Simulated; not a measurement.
# How fast states decay through BaAg2SeO

Wanted: the relaxed cell of BaAg2SeO, its band edges and its decay constants. It is built by putting Se for part of the O in the BaAg2O2 structure of space group I4_1/amd, with the volume rescaled by atomic radii. The parent structure comes from the Materials Project.

Program: an electronic-structure code. Level of theory: PBEsol DFT, plane waves, PAW files, in the first sound run; inputs show where later runs differ. Results are calculated unless marked as measured.

The structure was built from a prototype and need not be the compound's stable phase.

**1. The starting structure**

The structure is orthorhombic, space group Imma (No. 74). Conventional cell: a = 6.094 Å, b = 6.094 Å, c = 11.329 Å, α = 90.00°, β = 90.00°, γ = 90.00°. Nearest to Ba lie 3 Se at 2.72 to 3.05 Å and 3 O at 2.72 to 3.05 Å. Ag has 2 Se at 2.16 Å nearest. Nearest to Ag lie 2 O at 2.16 Å. Nearest to O lie 2 Ag at 2.16 Å and 3 Ba at 2.72 to 3.05 Å. Nearest to Se lie 2 Ag at 2.16 Å and 3 Ba at 2.72 to 3.05 Å. It derives from BaAg2O2. Se for part of the O in the BaAg2O2 structure of space group I4_1/amd. Farther neighbours and most contacts between anions are not listed.

**2. Cell and atoms at rest**

The substituted atoms don't fit the parent's cell, so cell and atoms relax together. A small smearing keeps the run stable in case the gap closes on the way.

File input.yaml:

```yaml
crystal:
  lattice:
    - [-3.0470680501, 3.0470680501, 5.6645875959]
    - [3.0470680501, -3.0470680501, 5.6645875959]
    - [3.0470680501, 3.0470680501, -5.6645875959]
  atoms:
    - { symbol: Ba, position: [0.5, 0.5, 0.0] }
    - { symbol: Ba, position: [0.25, 0.75, 0.5] }
    - { symbol: Ag, position: [0.375, 0.125, 0.25] }
    - { symbol: Ag, position: [0.875, 0.125, 0.25] }
    - { symbol: Ag, position: [0.875, 0.625, 0.75] }
    - { symbol: Ag, position: [0.875, 0.125, 0.75] }
    - { symbol: O, position: [0.00981408, 0.50981408, 0.5] }
    - { symbol: Se, position: [0.25981408, 0.25981408, 0.0] }
    - { symbol: O, position: [0.74018592, 0.74018592, 0.0] }
    - { symbol: Se, position: [0.49018592, 0.99018592, 0.5] }
kpoints:
  mp_grid: { grid: [6, 6, 6] }
scf:
  occupations: { method: gaussian, width: 0.03 }
hamiltonian:
  xc: pbesol
output:
  forces: true
  stress: true
relax:
  f_tol: 0.02
  max_steps: 60
  cell: {}
```

On the command line:

```sh
$ dft run input.yaml --threads 2 --pin off --max-ram 4096MiB --backend cpu --events-out ev --progress --plain --runs-dir out
```

Numbers of over 12 decimals in the logs are rounded to 6 here.

Output:

```text
Engine: dft, aarch64-unknown-linux-gnu
Pseudopotentials: kind: paw
Pseudopotential: Ba, paw, valence charge 10, recommended cutoff 420 eV (normal), Ba.paw
Pseudopotential: Ag, paw, valence charge 19, recommended cutoff 420 eV (normal), Ag.paw
Pseudopotential: O, paw, valence charge 6, recommended cutoff 420 eV (normal), O.paw
Pseudopotential: Se, paw, valence charge 16, recommended cutoff 420 eV (normal), Se.paw
Functional definition: PBEsol
  exchange = pbesol_x
  correlation = pbesol_c
Crystal: 10 atoms, lattice volume = 210.374 Å³
Basis set: ecut = 420 eV, 4107 PW (Γ), exchange–correlation on 96×96×96 points (8 copies of the dense FFT grid, shifted against one another)
Bands: 84, of which v1, the nominal top of the filled ones, is band 70 counted from 1 (69 counted from 0)
Symmetry: 8 space group operations
Space group: Imma (ITA 74), of the structure as read, at distance tolerance 5.9e-5 Å
k-points: 46 of 216
Non-local potential: Ba, projectors of the file, l = 0: 3, l = 1: 2, l = 2: 2, l = 3: 2
Non-local potential: Ag, projectors of the file, l = 0: 3, l = 1: 2, l = 2: 2, l = 3: 1
Non-local potential: O, projectors of the file, l = 0: 2, l = 1: 2, l = 2: 1
Non-local potential: Se, projectors of the file, l = 0: 2, l = 1: 2, l = 2: 3, l = 3: 1
PAW form: soft (Blöchl's): semilocal exchange-correlation on the pseudo side does not see the compensation charge
PAW frozen core: Ba, regenerated for the run's functional, and the local potential with it (the file was generated under x = pbe(κ = 0.804, μ = 0.219515), c = pbe(β = 0.066725))
PAW frozen core: Ag, regenerated for the run's functional, and the local potential with it (the file was generated under x = pbe(κ = 0.804, μ = 0.219515), c = pbe(β = 0.066725))
PAW frozen core: O, regenerated for the run's functional, and the local potential with it (the file was generated under x = pbe(κ = 0.804, μ = 0.219515), c = pbe(β = 0.066725))
PAW frozen core: Se, regenerated for the run's functional, and the local potential with it (the file was generated under x = pbe(κ = 0.804, μ = 0.219515), c = pbe(β = 0.066725))
PAW one-centre angular grid: Ba, 194 points (default); XC on 64 Gauss nodes
PAW one-centre angular grid: Ag, 590 points (default); XC on 64 Gauss nodes
PAW one-centre angular grid: O, 110 points (default); XC on 64 Gauss nodes
PAW one-centre angular grid: Se, 590 points (default); XC on 64 Gauss nodes
Initial density: superposition of atomic densities (neutral atoms: chi_scale 0, normalization atom), corrected by the library's trained network
Initial wavefunctions: pseudopotential atomic-orbital guess
Functional: x = pbesol(κ = 0.804, μ = 0.123457), c = pbesol(β = 0.046)
SCF iter   1: F=—  HF=-53784.821942 eV  |F-HF|=—  |Δ(HF+E_count)|=         —  Δρ=9.79e-3  dr2=1.95e-1  ethr=1.77e-3  ⟨swp⟩=6.6  Hψ=15575  notcnv=0  defer=66
preconditioner: auto → Resta (q_TF=auto, 2.549 Å⁻¹)  ε∞=6.3  [insulator: Δε(μ)=1.249 eV  Ē_g=10.161 eV  σ=0.030 eV  W_gap=1.00  n_scr=60 (ndim 8)  ℏωp=23.5 eV  f_vac=0.009  D(μ)=0.00/eV (n_scr^D=0)  ε∞_Penn≈6.3]
SCF iter   2: F=—  HF=-53784.782967 eV  |F-HF|=—  |Δ(HF+E_count)|=   3.90e-2  Δρ=3.66e-3  dr2=3.34e-2  ethr=1.39e-4  ⟨swp⟩=2.0  Hψ=7898  notcnv=0  defer=363
SCF iter   3: F=—  HF=-53784.776973 eV  |F-HF|=—  |Δ(HF+E_count)|=   5.99e-3  Δρ=7.46e-4  dr2=1.35e-3  ethr=2.38e-5  ⟨swp⟩=2.0  Hψ=5731  notcnv=0  defer=364
SCF iter   4: F=—  HF=-53784.776886 eV  |F-HF|=—  |Δ(HF+E_count)|=   8.73e-5  Δρ=2.43e-4  dr2=1.75e-4  ethr=9.65e-7  ⟨swp⟩=2.0  Hψ=6646  notcnv=0  defer=364
SCF iter   5: F=—  HF=-53784.776903 eV  |F-HF|=—  |Δ(HF+E_count)|=   1.68e-5  Δρ=6.23e-5  dr2=9.95e-6  ethr=1.25e-7  ⟨swp⟩=2.0  Hψ=6300  notcnv=0  defer=364
SCF iter   6: F=—  HF=-53784.776963 eV  |F-HF|=—  |Δ(HF+E_count)|=   6.02e-5  Δρ=2.11e-5  dr2=1.27e-6  ethr=7.10e-9  ⟨swp⟩=2.0  Hψ=6623  notcnv=0  defer=364
SCF iter   7: F=—  HF=-53784.776963 eV  |F-HF|=—  |Δ(HF+E_count)|=   3.28e-7  Δρ=7.56e-6  dr2=1.89e-7  ethr=9.04e-10  ⟨swp⟩=2.0  Hψ=6583  notcnv=0  defer=364
SCF iter   8: F=-53784.776963 eV  HF=-53784.776963 eV  |F-HF|=6.08e-9  |Δ(HF+E_count)|=   2.33e-8  Δρ=2.58e-6  dr2=2.57e-8  ethr=7.14e-11  ⟨swp⟩=5.3  Hψ=14906  notcnv=0
SCF 1 converged in 8 iterations: F = -53784.776963 eV  dr2 = 2.57e-8
  greatest PAW one-centre occupation: 1.001 electrons in one spin orbital (limit 2), on the Ag atom at site 5 (counted from 0), in its partial waves of l = 0
relax step   1: F+E_penalty+E_count = -53784.77696260 eV  Δ(F+E_penalty+E_count) = +0.000e0 eV  max|allowed force component| = 4.455e0 eV/Å  Δτ_max = 0.0000 Å  P = +13.874 GPa  Ω = 210.374 Å³  (8 SCF iters, dr2 threshold 1.00e-7 eV, accepted)
Crystal: 10 atoms, lattice volume = 222.606 Å³
Basis set: ecut = 420 eV, 4323 PW (Γ), exchange–correlation on 96×96×96 points (8 copies of the dense FFT grid, shifted against one another)
Initial density: handed on by an earlier stage of this run
Initial wavefunctions: those handed on with the density
iter 1 solved again at ethr=1.22e-3 eV; its pass at ethr=3.10e-3 eV (dr2=1.71e0 eV) is discarded
SCF iter   1: F=—  HF=-53787.678086 eV  |F-HF|=—  |Δ(HF+E_count)|=         —  Δρ=1.78e-2  dr2=1.71e0  ethr=1.22e-3  ⟨swp⟩=2.1  Hψ=22473  notcnv=0
preconditioner: auto → Resta (q_TF=auto, 2.525 Å⁻¹)  ε∞=6.2  [insulator: Δε(μ)=1.209 eV  Ē_g=10.014 eV  σ=0.030 eV  W_gap=1.00  n_scr=60 (ndim 8)  ℏωp=22.8 eV  f_vac=0.002  D(μ)=0.00/eV (n_scr^D=0)  ε∞_Penn≈6.2]
SCF iter   2: F=—  HF=-53787.328422 eV  |F-HF|=—  |Δ(HF+E_count)|=   3.50e-1  Δρ=7.61e-3  dr2=4.15e-1  ethr=1.22e-3  ⟨swp⟩=3.0  Hψ=6898  notcnv=0
SCF iter   3: F=—  HF=-53787.225941 eV  |F-HF|=—  |Δ(HF+E_count)|=   1.02e-1  Δρ=1.59e-3  dr2=1.42e-2  ethr=2.97e-4  ⟨swp⟩=3.0  Hψ=7503  notcnv=0  defer=360
SCF iter   4: F=—  HF=-53787.222612 eV  |F-HF|=—  |Δ(HF+E_count)|=   3.33e-3  Δρ=7.12e-4  dr2=2.78e-3  ethr=1.01e-5  ⟨swp⟩=2.0  Hψ=6992  notcnv=0  defer=360
SCF iter   5: F=—  HF=-53787.221600 eV  |F-HF|=—  |Δ(HF+E_count)|=   1.01e-3  Δρ=2.45e-4  dr2=4.34e-4  ethr=1.98e-6  ⟨swp⟩=2.6  Hψ=6315  notcnv=0  defer=360
SCF iter   6: F=—  HF=-53787.221539 eV  |F-HF|=—  |Δ(HF+E_count)|=   6.11e-5  Δρ=1.38e-4  dr2=5.90e-5  ethr=3.10e-7  ⟨swp⟩=2.7  Hψ=6802  notcnv=0  defer=360
SCF iter   7: F=—  HF=-53787.221537 eV  |F-HF|=—  |Δ(HF+E_count)|=   1.56e-6  Δρ=4.51e-5  dr2=5.75e-6  ethr=4.21e-8  ⟨swp⟩=2.0  Hψ=6698  notcnv=0  defer=360
SCF iter   8: F=-53787.221537 eV  HF=-53787.221537 eV  |F-HF|=7.09e-8  |Δ(HF+E_count)|=   2.81e-7  Δρ=1.13e-5  dr2=3.48e-7  ethr=7.14e-10  ⟨swp⟩=6.0  Hψ=16903  notcnv=0
SCF 2 converged in 8 iterations: F = -53787.221537 eV  dr2 = 3.48e-7
[...]
SCF 3 converged in 8 iterations: F = -53788.009570 eV  dr2 = 2.68e-7
relax step   3: F+E_penalty+E_count = -53788.00956991 eV  Δ(F+E_penalty+E_count) = -7.880e-1 eV  max|allowed force component| = 4.799e-1 eV/Å  Δτ_max = 0.1937 Å  P = +1.541 GPa  Ω = 219.632 Å³  energy of the carried Pulay correction = -8.628e-3 eV  (8 SCF iters, dr2 threshold 1.00e-6 eV, accepted)
[... from here on, the SCF cycles and remarks between the steps are left out ...]
relax step   4: F+E_penalty+E_count = -53788.10436324 eV  Δ(F+E_penalty+E_count) = -9.479e-2 eV  max|allowed force component| = 2.460e-1 eV/Å  Δτ_max = 0.0494 Å  P = +0.655 GPa  Ω = 217.726 Å³  energy of the carried Pulay correction = -6.882e-3 eV  (7 SCF iters, dr2 threshold 1.00e-6 eV, accepted)
relax step   5: F+E_penalty+E_count = -53788.14887729 eV  Δ(F+E_penalty+E_count) = -4.451e-2 eV  max|allowed force component| = 2.595e-1 eV/Å  Δτ_max = 0.0159 Å  P = -0.258 GPa  Ω = 218.566 Å³  energy of the carried Pulay correction = -7.653e-3 eV  (6 SCF iters, dr2 threshold 1.00e-6 eV, accepted)
relax step   6: F+E_penalty+E_count = -53788.19422201 eV  Δ(F+E_penalty+E_count) = -4.534e-2 eV  max|allowed force component| = 1.954e-1 eV/Å  Δτ_max = 0.0464 Å  P = -0.267 GPa  Ω = 215.471 Å³  energy of the carried Pulay correction = -4.797e-3 eV  (7 SCF iters, dr2 threshold 1.00e-6 eV, accepted)
relax step   7: F+E_penalty+E_count = -53788.20466882 eV  Δ(F+E_penalty+E_count) = -1.045e-2 eV  max|allowed force component| = 4.848e-2 eV/Å  Δτ_max = 0.0293 Å  P = +0.071 GPa  Ω = 215.619 Å³  energy of the carried Pulay correction = -4.934e-3 eV  (7 SCF iters, dr2 threshold 1.00e-6 eV, accepted)
relax step   8: F+E_penalty+E_count = -53788.20467554 eV  Δ(F+E_penalty+E_count) = -6.719e-6 eV  max|allowed force component| = 1.729e-2 eV/Å  Δτ_max = 0.0035 Å  P = -0.035 GPa  Ω = 215.798 Å³  energy of the carried Pulay correction = -5.100e-3 eV  (6 SCF iters, dr2 threshold 1.47e-7 eV, accepted)
relax step   9: F+E_penalty+E_count = -53788.20478538 eV  Δ(F+E_penalty+E_count) = -1.098e-4 eV  max|allowed force component| = 1.429e-3 eV/Å  Δτ_max = 0.0011 Å  P = +0.000 GPa  Ω = 215.716 Å³  energy of the carried Pulay correction = -5.024e-3 eV  (6 SCF iters, dr2 threshold 8.24e-9 eV, accepted)
relax step  10: F+E_penalty+E_count = -53788.23584572 eV  Δ(F+E_penalty+E_count) = -3.106e-2 eV  max|allowed force component| = 4.514e-3 eV/Å  Δτ_max = 0.0000 Å  P = +0.180 GPa  Ω = 215.716 Å³  stress off target by 4.32e-1 GPa  SCF on the basis re-selected at this cell (its energy is not comparable with the rows above)  (8 SCF iters)
relax step  11: F+E_penalty+E_count = -53788.23774467 eV  Δ(F+E_penalty+E_count) = -1.899e-3 eV  max|allowed force component| = 1.487e-2 eV/Å  Δτ_max = 0.0101 Å  P = +0.038 GPa  Ω = 215.970 Å³  energy of the carried Pulay correction = -8.678e-5 eV  (6 SCF iters, dr2 threshold 4.67e-7 eV, accepted)
iter 1 solved again at ethr=1.51e-6 eV; its pass at ethr=3.10e-3 eV (dr2=2.11e-3 eV) is discarded
SCF iter   1: F=—  HF=-53788.237828 eV  |F-HF|=—  |Δ(HF+E_count)|=         —  Δρ=1.52e-4  dr2=1.27e-6  ethr=1.51e-6  ⟨swp⟩=3.9  Hψ=27214  notcnv=0
eigensolver tolerance schedule: the retry pair's looser diagonalisation over-reported the residual by 1658.64 of it (diagonalisation noise at 4.22 of the residual, at the tolerance the schedule requests for it); recorded, not acted on — ethr = c·dr2/N_el stays at c = 1.0e-1
preconditioner: auto → Resta (q_TF=auto, 2.538 Å⁻¹)  ε∞=6.6  [insulator: Δε(μ)=1.370 eV  Ē_g=9.796 eV  σ=0.030 eV  W_gap=1.00  n_scr=60 (ndim 8)  ℏωp=23.2 eV  f_vac=0.000  D(μ)=0.00/eV (n_scr^D=0)  ε∞_Penn≈6.6]
SCF iter   2: F=—  HF=-53788.237950 eV  |F-HF|=—  |Δ(HF+E_count)|=   1.22e-4  Δρ=7.72e-5  dr2=3.30e-7  ethr=9.10e-10  ⟨swp⟩=3.7  Hψ=6476  notcnv=0
SCF iter   3: F=—  HF=-53788.237994 eV  |F-HF|=—  |Δ(HF+E_count)|=   4.42e-5  Δρ=1.27e-6  dr2=3.37e-9  ethr=2.36e-10  ⟨swp⟩=2.0  Hψ=6078  notcnv=0
SCF iter   4: F=—  HF=-53788.237994 eV  |F-HF|=—  |Δ(HF+E_count)|=   2.70e-9  Δρ=5.63e-7  dr2=1.26e-9  ethr=2.41e-12  ⟨swp⟩=2.2  Hψ=7085  notcnv=0
SCF iter   5: F=—  HF=-53788.237994 eV  |F-HF|=—  |Δ(HF+E_count)|=  4.29e-10  Δρ=2.27e-7  dr2=1.73e-10  ethr=1.00e-12  ⟨swp⟩=2.0  Hψ=6573  notcnv=0
SCF iter   6: F=-53788.237994 eV  HF=-53788.237994 eV  |F-HF|=0.00e0  |Δ(HF+E_count)|=  5.82e-11  Δρ=6.74e-8  dr2=9.68e-12  ethr=1.00e-12  ⟨swp⟩=5.0  Hψ=14604  notcnv=0
SCF 12 converged in 6 iterations: F = -53788.237994 eV  dr2 = 9.68e-12
relax step  12: F+E_penalty+E_count = -53788.23799429 eV  Δ(F+E_penalty+E_count) = -2.496e-4 eV  max|allowed force component| = 1.486e-2 eV/Å  Δτ_max = 0.0000 Å  P = +0.037 GPa  Ω = 215.970 Å³  stress off target by 4.39e-2 GPa  SCF on the basis re-selected at this cell (its energy is not comparable with the rows above)  (6 SCF iters)
basis re-selected at this cell: Δ(F+E_penalty+E_count) = -2.496e-4 eV, ΔP = -0.001 GPa vs the last step (what re-selecting the basis moved, of the pressure what is left beyond the Pulay correction that the steps carried, after the strain that the cell walked since its last selection, with what the two solves' SCF thresholds leave and, on support functions, any second-order correction that the steps lacked; it is no m [...]
SCF converged after 6 iterations
Free energy (F): -53788.237994 eV
Harris-Foulkes:  -53788.237994 eV  (|F-HF|=0.00e0)
Internal energy: -53788.237994 eV  (E = F + TS)
E sigma→0 (E₀):  -53788.237994 eV
Fermi energy:    11.009244 eV
--- Per-component energies (eV) ---
  E_band       = -2087.571205
  E_kinetic    = 3034.976785
  E_local      = -18985.603194  (includes V_loc(G=0)·N_el)
  E_nonlocal   = -637.026705
  E_hartree    = 8725.190707
  E_xc         = -1420.397444
  E_vxc        = -1591.125210  (∫ρ·V_xc dr)
  E_paw        = -29662.251419  (= ΣΔE_a)
  E_vpaw       = -1359.178884  (= ΣTr[D̂ρ^β])
  E_aug_tail   = 0.004619  (compensation charges beyond the density's cutoff)
  E_ewald      = -14846.812641
  E_core_change = 3.681299  (= ΣΔE_core)
  E_smearing   = -0.000000  (= −TS)
  E_closure    = -0.000000  (closes the sum)
  Σ components = -53788.237994   (vs F -53788.237994, Δ=0.00e0)
--- Forces (eV/Å), atoms counted from 1 ---
  atom   1  Ba    -0.00000000    -0.00000000     0.00802809
  atom   2  Ba     0.00000000     0.00000000    -0.00802809
  atom   3  Ag     0.00000000     0.00000000     0.00000000
  atom   4  Ag     0.00000000     0.00000000     0.00000000
  atom   5  Ag     0.00000000     0.00000000     0.00000000
  atom   6  Ag     0.00000000     0.00000000     0.00000000
  atom   7  O      0.00000000     0.00000000    -0.01461139
  atom   8  Se     0.00000000     0.00000000    -0.01486172
  atom   9  O     -0.00000000    -0.00000000     0.01461139
  atom  10  Se    -0.00000000    -0.00000000     0.01486172
  max |Σ_I F_I| component: 3.47e-18 eV/Å
--- Stress (GPa, compression-positive) ---
        0.030642      -0.000000      -0.000000
       -0.000000       0.036231       0.000000
       -0.000000       0.000000       0.043881
  P = ⅓ Tr σ = 0.0369 GPa (0.369 kbar)
--- Relaxed structure (10 steps of the walk, 10 accepted, 2 SCFs on fresh bases) ---
  F+E_penalty+E_count = -53788.23799429 eV   max|allowed force component| = 1.486e-2 eV/Å   (the final SCF, on the basis selected at the relaxed cell)
  cell:  # Å, volume = 215.9702 Å³
    - [-3.166678, 2.728063, 6.249936]
    - [3.166678, -2.728063, 6.249936]
    - [3.166678, 2.728063, -6.249936]
  atoms:
    - { symbol: Ba, position: [0.529346, 0.529346, 0] }
    - { symbol: Ba, position: [0.220654, 0.720654, 0.500000] }
    - { symbol: Ag, position: [0.375, 0.125000, 0.25] }
    - { symbol: Ag, position: [0.875000, 0.125000, 0.250000] }
    - { symbol: Ag, position: [0.875, 0.625, 0.75] }
    - { symbol: Ag, position: [0.875000, 0.125000, 0.750000] }
    - { symbol: O, position: [0.000897502, 0.500898, 0.500000] }
    - { symbol: Se, position: [0.285547, 0.285547, 0] }
    - { symbol: O, position: [0.749102, 0.749102, 0] }
    - { symbol: Se, position: [0.464453, 0.964453, 0.500000] }
```

Run time: 4.6 min. Hardware: 2 threads of Arm Neoverse V2, shared host; peak memory 1 GiB; 9.1 min of CPU time.

Relaxation path:

| step | energy less that of the first step (eV) | largest force component (eV/Å) | pressure (GPa) | volume (Å³) |
| --- | --- | --- | --- | --- |
| 1 | 0.0000 | 4.4554 | 13.87 | 210.37 |
| 2 | -2.4446 | 2.0371 | 4.19 | 222.61 |
| 3 | -3.2326 | 0.4799 | 1.54 | 219.63 |
| 4 | -3.3274 | 0.2460 | 0.65 | 217.73 |
| 5 | -3.3719 | 0.2595 | -0.26 | 218.57 |
| 6 | -3.4173 | 0.1954 | -0.27 | 215.47 |
| 7 | -3.4277 | 0.0485 | 0.07 | 215.62 |
| 8 | -3.4277 | 0.0173 | -0.03 | 215.80 |
| 9 | -3.4278 | 0.0014 | 0.00 | 215.72 |
| 10* | -3.4589 | 0.0045 | 0.18 | 215.72 |
| 11 | -3.4608 | 0.0149 | 0.04 | 215.97 |
| 12* | -3.4610 | 0.0149 | 0.04 | 215.97 |

Relaxation steps marked * repeat the geometry before them on a plane-wave basis chosen anew for their cell, so energy and pressure can jump there.

The run keeps the 8 symmetry operations that it works with, so distortions that break them were not tested.

| conventional cell, symmetrised | before | after | change |
| --- | --- | --- | --- |
| a (Å) | 6.094 | 5.456 | -10.5 % |
| b (Å) | 6.094 | 6.333 | +3.9 % |
| c (Å) | 11.329 | 12.500 | +10.3 % |
| volume (Å³/atom) | 21.04 | 21.60 | +2.7 % |

The atoms that moved most (Å, as changes of fractional coordinates times the final cell):

| atom | dx | dy | dz | length |
| --- | --- | --- | --- | --- |
| Ba1 | 0.000 | 0.000 | 0.367 | 0.367 |
| Ba2 | 0.000 | 0.000 | -0.367 | 0.367 |
| Se10 | 0.000 | 0.000 | -0.322 | 0.322 |
| Se8 | 0.000 | 0.000 | 0.322 | 0.322 |
| O9 | 0.000 | 0.000 | 0.111 | 0.111 |
| O7 | 0.000 | 0.000 | -0.111 | 0.111 |

This step gave:

```yaml
free_energy: -53788.2380 eV
fermi_energy: 11.01 eV
pressure: 0.03692 GPa
```

The largest force component on a free atom ends at 0.015 eV/Å.

(Part 1 of 3 ends here.)

[Logs are printed without paths, hosts, clocks, repeated set-up lines and the standing remarks that a program may print on its own settings, such as how far it seeks lower states.]

[Hosts, paths, dates, database ids (printed as entryN), source tags and the programs' standing remarks are cut or masked in the printed files.]
